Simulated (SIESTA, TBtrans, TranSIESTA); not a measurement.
# 9 atomic layers of Si(001), Si-terminated, between Al(100) leads (relaxed at zero bias, lead layers held): electron transport, part 2 of 4

Wanted: T(E) and the current-voltage curve of 9 atomic layers of Si(001), Si-terminated, between Al(100) leads (relaxed at zero bias, lead layers held). The current runs along the third cell vector; the first and last atoms are layers of the leads.

SIESTA 5.4.2, TranSIESTA 5.4.2 and TBtrans 5.4.2; LDA, numerical atomic orbitals (DZP), PseudoDojo norm-conserving files converted to PSML; Green functions with half-infinite leads (the session's first sound run).

So far. Step 2 (Relaxing the channel): The path lists 8 of the run's 9 geometries; the energy of the last one is missing from the table. From the first geometry to the last the energy changes by -1.10 eV. Step 3 (One principal layer of the lead): SIESTA lists orbital radii in bohr. The longest on the lead's atoms, 7.95 bohr, is 4.21 Å, so two such orbitals overlap up to 8.42 Å; the nearest atoms of layers two apart are 10.30 Å apart.

## 4. The junction at zero bias

This step: LDA, numerical atomic orbitals (DZP), PseudoDojo norm-conserving files converted to PSML; open system by non-equilibrium Green functions (TranSIESTA 5.4.2).

System of this step: 9 atomic layers of Si(001), Si-terminated, between Al(100) leads as built, then relaxed. The cell holds 35 atoms: 26 Al and 9 Si. Its edges and angles: a = 4.040 Å, b = 4.040 Å, c = 37.334 Å, α = 90.0°, β = 90.0°, γ = 90.0°. Regions: left electrode layer, 8 atoms (8 Al); scattering region, 19 atoms (10 Al and 9 Si); right electrode layer, 8 atoms (8 Al). The structure's axis is c.

The scattering region is made self-consistent with the leads attached; the density comes from a contour in the complex plane, and the charge is free to flow in or out.

DEV.fdf reads:

```
SystemLabel DEV
NumberOfAtoms 35
NumberOfSpecies 2
%block ChemicalSpeciesLabel
  1 13 Al
  2 14 Si
%endblock ChemicalSpeciesLabel
LatticeConstant 1.0 Ang
%block LatticeVectors
  4.040000 0.000000 0.000000
  0.000000 4.040000 0.000000
  0.000000 0.000000 37.333827
%endblock LatticeVectors
AtomicCoordinatesFormat Ang
%block AtomicCoordinatesAndAtomicSpecies
  0.000000 0.000000 1.010000 1
  2.020000 2.020000 1.010000 1
  2.020000 0.000000 3.030000 1
  0.000000 2.020000 3.030000 1
  0.000000 0.000000 5.050000 1
  2.020000 2.020000 5.050000 1
  2.020000 0.000000 7.070000 1
  0.000000 2.020000 7.070000 1
  0.000000 0.000000 8.950688 1
  2.020000 2.020000 9.062992 1
  2.020000 0.000000 10.887175 1
  0.000000 2.020000 11.029634 1
  0.000000 0.000000 12.587007 2
  2.020000 -0.000000 13.886383 2
  2.020000 2.020000 15.134429 2
  -0.000000 2.020000 16.392812 2
  0.000000 0.000000 17.657100 2
  2.020000 0.000000 18.921423 2
  2.020000 2.020000 20.180318 2
  0.000000 2.020000 21.429381 2
  0.000000 0.000000 22.731397 2
  2.020000 0.000000 24.291261 1
  0.000000 2.020000 24.434438 1
  0.000000 0.000000 26.385585 1
  2.020000 2.020000 26.267788 1
  2.020000 -0.000000 28.303128 1
  0.000000 2.020000 28.281997 1
  0.000000 0.000000 30.263827 1
  2.020000 2.020000 30.263827 1
  2.020000 0.000000 32.283827 1
  0.000000 2.020000 32.283827 1
  0.000000 0.000000 34.303827 1
  2.020000 2.020000 34.303827 1
  2.020000 0.000000 36.323827 1
  0.000000 2.020000 36.323827 1
%endblock AtomicCoordinatesAndAtomicSpecies
XC.Functional LDA
XC.Authors PW92
PAO.BasisSize DZP
PAO.EnergyShift 0.01 Ry
PAO.SplitNorm 0.15
Mesh.Cutoff 250 Ry
ElectronicTemperature 300 K
Spin non-polarized
MaxSCFIterations 200
SCF.MustConverge true
SCF.DM.Tolerance 0.002
SCF.H.Tolerance 0.03 eV
TS.SCF.DM.Tolerance 0.0001
TS.SCF.H.Tolerance 2.205e-04 Ry
SCF.Mixer.Method Pulay
SCF.Mixer.Weight 0.05
SCF.Mixer.History 10
WriteMullikenPop 1
%block kgrid.MonkhorstPack
  6 0 0 0.0
  0 6 0 0.0
  0 0 2 0.0
%endblock kgrid.MonkhorstPack
%block TS.Elecs
  Left
  Right
%endblock TS.Elecs
%block TS.Elec.Left
  HS ELEC.TSHS
  DM-init bulk
  chemical-potential Left
  semi-inf-direction -A3
  electrode-position 1
  bulk true
  Eta 0.0001 eV
  Out-of-core true
  tbt.Out-of-core false
%endblock TS.Elec.Left
%block TS.Elec.Right
  HS ELEC.TSHS
  DM-init bulk
  chemical-potential Right
  semi-inf-direction +A3
  electrode-position end -1
  bulk true
  Eta 0.0001 eV
  Out-of-core true
  tbt.Out-of-core false
%endblock TS.Elec.Right
%block TS.ChemPots
  Left
  Right
%endblock TS.ChemPots
%block TS.ChemPot.Left
  mu V/2
  contour.eq
    begin
      C-Left
      T-Left
    end
%endblock TS.ChemPot.Left
%block TS.Contour.C-Left
  part circle
  from -30.0 eV + V/2 to -10 kT + V/2
  points 25
  method g-legendre
%endblock TS.Contour.C-Left
%block TS.Contour.T-Left
  part tail
  from prev to inf
  points 10
  method g-fermi
%endblock TS.Contour.T-Left
%block TS.ChemPot.Right
  mu -V/2
  contour.eq
    begin
      C-Right
      T-Right
    end
%endblock TS.ChemPot.Right
%block TS.Contour.C-Right
  part circle
  from -30.0 eV - V/2 to -10 kT - V/2
  points 25
  method g-legendre
%endblock TS.Contour.C-Right
%block TS.Contour.T-Right
  part tail
  from prev to inf
  points 10
  method g-fermi
%endblock TS.Contour.T-Right
TS.Elecs.Neglect.Principal true
TS.Contours.Eq.Pole 2.5 eV
%block TS.Contours.nEq
  neq
%endblock TS.Contours.nEq
%block TS.Contour.nEq.neq
  part line
  from -|V|/2 - 5 kT to |V|/2 + 5 kT
  delta 0.02 eV
  method mid-rule
%endblock TS.Contour.nEq.neq
Diag.ParallelOverK true
SaveElectrostaticPotential true
DM.UseSaveDM true
SolutionMethod transiesta
TS.Voltage 0 eV
TS.SCF.dQ.Converge false
TS.Contours.nEq.Eta 0.005 eV
```

Command:

```
$ OMP_NUM_THREADS=1 mpirun -n 4 siesta DEV.fdf > main.scf0.out
```

Log:

```text
[set-up: chosen lines alone; mixer, timer, moment and ruler lines and repeats of a warning are left out throughout]
                           *  WELCOME TO SIESTA  *
reinit: Reading from file DEV.fdf
reinit: System Label: DEV
# WARNING: This information might be incomplete!
siesta: System type = bulk
initatomlists: Number of atoms, orbitals, and projectors:     35   455   630
redata: Spin configuration                          = none
redata: Mesh Cutoff                                 =   250.0000 Ry
redata: Max. number of SCF Iter                     =      200
Total number of electrons:   114.000000
siesta: k-grid: Number of k-points = 46
Electrode: Left has very few k-points in the semi-infinite direction, at least 20 is recommended.
ts: Voltage                                         =    0.0000 Volts
ts: Electronic temperature                          =  300.000000 K
ts: Solution method                                 =    BTD
ts:           >> Electrodes <<
ts: >> Left
ts:   Semi-infinite direction for electrode         = negative wrt. E3
ts:   Chemical shift                                =    0.000000 eV
ts:   Electronic temperature                        =  300.000000 K
ts:   Bulk H, S in electrode region                 =    T
ts: >> Right
ts:   Semi-infinite direction for electrode         = positive wrt. E3
ts:   Chemical shift                                =    0.000000 eV
ts:   Electronic temperature                        =  300.000000 K
ts:   Bulk H, S in electrode region                 =    T
ts:            >> Residual contour <<
ts:    Number of poles                              =   16
ts:          >> Equilibrium contour <<
 Left principal cell is perfect!
 Right principal cell is perfect!
Attempting to read DM, EDM from TSDE file... Failed...
Attempting to read DM from file... Failed...
transiesta: Initialization run using siesta
InitMesh: MESH = 40 x 40 x 360 = 576000
InitMesh: Mesh cutoff (required, used) =   250.000   256.982 Ry
[...]
iscf     Eharris(eV)        E_KS(eV)     FreeEng(eV)     dDmax    Ef(eV) dHmax(eV)
   scf:    1    -2607.602708    -2703.446601    -2703.467492  1.750022 -4.763288 32.229760
   scf:    2    -2296.177031    -2589.841051    -2589.867719  0.045014 -5.375094137.500633
   scf:    3    -2722.633521    -2710.155075    -2710.178195  0.029204 -4.841023  6.452256
   scf:    4    -2709.865007    -2710.400821    -2710.424089  0.008004 -4.837094  4.235602
   scf:    5    -2710.423896    -2710.484673    -2710.507940  0.002047 -4.840356  3.550230
   scf:    6    -2710.597023    -2710.576405    -2710.599627  0.004457 -4.878665  0.310940
   scf:    7    -2710.621192    -2710.602047    -2710.625112  0.004645 -4.901382  0.713648
   scf:    8    -2710.642999    -2710.623492    -2710.646386  0.005125 -4.927134  0.669538
   scf:    9    -2710.649006    -2710.636820    -2710.659591  0.004576 -4.952231  0.592821
   scf:   10    -2710.658456    -2710.651276    -2710.673976  0.012388 -5.034323  0.251020
   scf:   11    -2710.638503    -2710.648490    -2710.671165  0.001743 -5.043613  0.846538
   scf:   12    -2710.656086    -2710.653382    -2710.675929  0.001713 -5.055972  0.318409
   scf:   13    -2710.653772    -2710.654308    -2710.676761  0.002066 -5.070957  0.165784
   scf:   14    -2710.654590    -2710.654578    -2710.677035  0.000725 -5.075602  0.034642
   scf:   15    -2710.654618    -2710.654598    -2710.677053  0.000234 -5.077282  0.033197
   scf:   16    -2710.654733    -2710.654678    -2710.677141  0.000561 -5.080562  0.006888
SCF Convergence by DM+H criterion
max |DM_out - DM_in|         :     0.0005614194
max |H_out - H_in|      (eV) :     0.0068879365
SCF cycle converged after 16 iterations
[...]
*  WELCOME TO TRANSIESTA  *
[...]
transiesta: Initializing bulk DM in electrodes.
[...]
transiesta: Charge distribution, target =    114.00000
Total charge                  [Q]  :    114.16654
Device                        [D]  :     63.49110
Left                          [E1] :    21.61401
Left                 / device [C1] :     2.54896
Right                         [E2] :    21.61401
Right                / device [C2] :     2.51247
Other                         [O]  :      2.38599
Excess charge                [dQ]  :  1.66542E-01
ts-q:         D        E1        C1        E2        C2         dQ
ts-q:    66.205    21.614     2.410    21.614     2.564  0.279E+01
[...]
iscf     Eharris(eV)        E_KS(eV)     FreeEng(eV)     dDmax    Ef(eV) dHmax(eV)
ts-scf:    1    -3236.663429    -3249.724119    -3249.724119  0.569409 -5.080562 28.395018
ts-q:   427.768    21.614  -281.684    21.614  -440.872 -0.363E+03
ts-scf:    2  1546415.908656   530781.716987   530781.716987448.319895 -5.080562**********
ts-q:   171.154    21.614  -209.993    21.614     2.796 -0.104E+03
ts-scf:    3   475102.380506   178979.051181   178979.051181446.821236 -5.080562**********
ts-q:    68.489    21.614     2.227    21.614     2.624  0.495E+01
[... further lines left out ...]
ts-q:    63.942    21.614     2.164    21.614     2.313  0.333E-01
ts-scf:   30    -3250.561002    -3249.071922    -3249.071922  0.020155 -5.080562  0.436378
ts-q:    63.913    21.614     2.149    21.614     2.304 -0.198E-01
ts-scf:   31    -3247.894650    -3248.497400    -3248.497400  0.008297 -5.080562  0.306201
ts-q:    63.919    21.614     2.148    21.614     2.306 -0.120E-01
ts-scf:   32    -3248.671937    -3248.583856    -3248.583856  0.001537 -5.080562  0.077487
ts-q:    63.923    21.614     2.149    21.614     2.308 -0.509E-02
ts-scf:   33    -3248.737825    -3248.659849    -3248.659849  0.000858 -5.080562  0.067047
ts-q:    63.918    21.614     2.148    21.614     2.306 -0.130E-01
ts-scf:   34    -3248.484833    -3248.573774    -3248.573774  0.000914 -5.080562  0.050463
ts-q:    63.918    21.614     2.149    21.614     2.306 -0.131E-01
ts-scf:   35    -3248.569904    -3248.571859    -3248.571859  0.000565 -5.080562  0.066340
ts-q:    63.916    21.614     2.149    21.614     2.306 -0.148E-01
ts-scf:   36    -3248.531547    -3248.552105    -3248.552105  0.000749 -5.080562  0.059549
ts-q:    63.918    21.614     2.150    21.614     2.306 -0.124E-01
ts-scf:   37    -3248.604365    -3248.577886    -3248.577886  0.000472 -5.080562  0.013008
ts-q:    63.917    21.614     2.150    21.614     2.305 -0.137E-01
ts-scf:   38    -3248.545712    -3248.562016    -3248.562016  0.000288 -5.080562  0.019186
ts-q:    63.918    21.614     2.150    21.614     2.306 -0.125E-01
ts-scf:   39    -3248.586969    -3248.574300    -3248.574300  0.000147 -5.080562  0.004440
ts-q:    63.918    21.614     2.150    21.614     2.305 -0.123E-01
ts-scf:   40    -3248.576889    -3248.575557    -3248.575557  0.000164 -5.080562  0.002222
ts-q:    63.919    21.614     2.150    21.614     2.305 -0.121E-01
ts-scf:   41    -3248.578475    -3248.576990    -3248.576990  0.000080 -5.080562  0.002205
SCF Convergence by DM+H criterion
max |DM_out - DM_in|         :     0.0000796920
max |H_out - H_in|      (eV) :     0.0022051664
     Q(TS) - Q(dev)          :    -0.0121134783
SCF cycle converged after 41 iterations
[...]
siesta: E_KS(eV) =            -2711.9800
[...]
Max    0.675060    constrained
[...]
Max    0.675060    constrained
[...]
transiesta: Charge distribution, target =    114.00000
Total charge                  [Q]  :    113.98789
Device                        [D]  :     63.91851
Left                          [E1] :    21.61401
Left                 / device [C1] :     2.15000
Right                         [E2] :    21.61401
Right                / device [C2] :     2.30537
Other                         [O]  :      2.38599
Excess charge                [dQ]  : -1.21135E-02
[...]
siesta: Final energy (eV):
siesta:  Band Struct. =   -1117.964886
siesta:       Kinetic =     977.200843
siesta:       Hartree =      73.111888
siesta:         Edftu =       0.000000
siesta:       Eso     =       0.000000
siesta:    Ext. field =       0.000000
siesta:         Exch. =    -986.038336
siesta:         Corr. =    -179.395457
siesta:     Bulk bias =       0.000000
siesta:   Exch.-corr. =   -1165.433793
siesta:  Ion-electron =   -1074.836847
siesta:       Ion-ion =   -1522.022123
siesta:       Ekinion =       0.000000
siesta: D3 dispersion =       0.000000
siesta:         Total =   -2711.980032
ts:         E-dN  =       0.000000
ts:     Band Stru =    -687.255071
ts:       Kinetic =     620.276553
ts:      Ion-elec =   -1254.509515
ts:         Total =   -3248.576990
siesta:         Fermi =      -5.080562
[...]
WARNING: BASIS_ENTHALPY and BASIS_HARRIS_ENTHALPY files are deprecated. They will be removed in future releases.
[...]
Job completed
Job completed
```

It took 16 min on 4 MPI ranks of Intel Xeon Platinum 8259CL at 2.50GHz (Skylake/Cascade Lake), shared host; peak memory 1.7 GiB.

Numbers from this step:

```yaml
orbitals: 455
excess_charge_of_the_open_region: -0.0121 e
```

The open region is not held to a fixed charge; it ends 0.012 electron under neutrality, which is small.

(Part 2 of 4 ends here.)

[Logs are printed without paths, hosts, clocks, repeated set-up lines and the standing remarks that a program may print on its own settings, such as how far it seeks lower states.]

[Hosts, paths, dates, database ids (printed as entryN), source tags and the programs' standing remarks are cut or masked in the printed files.]

[The hand estimate by Mott's formula is printed only where it lies within 25 % of the full integral.]
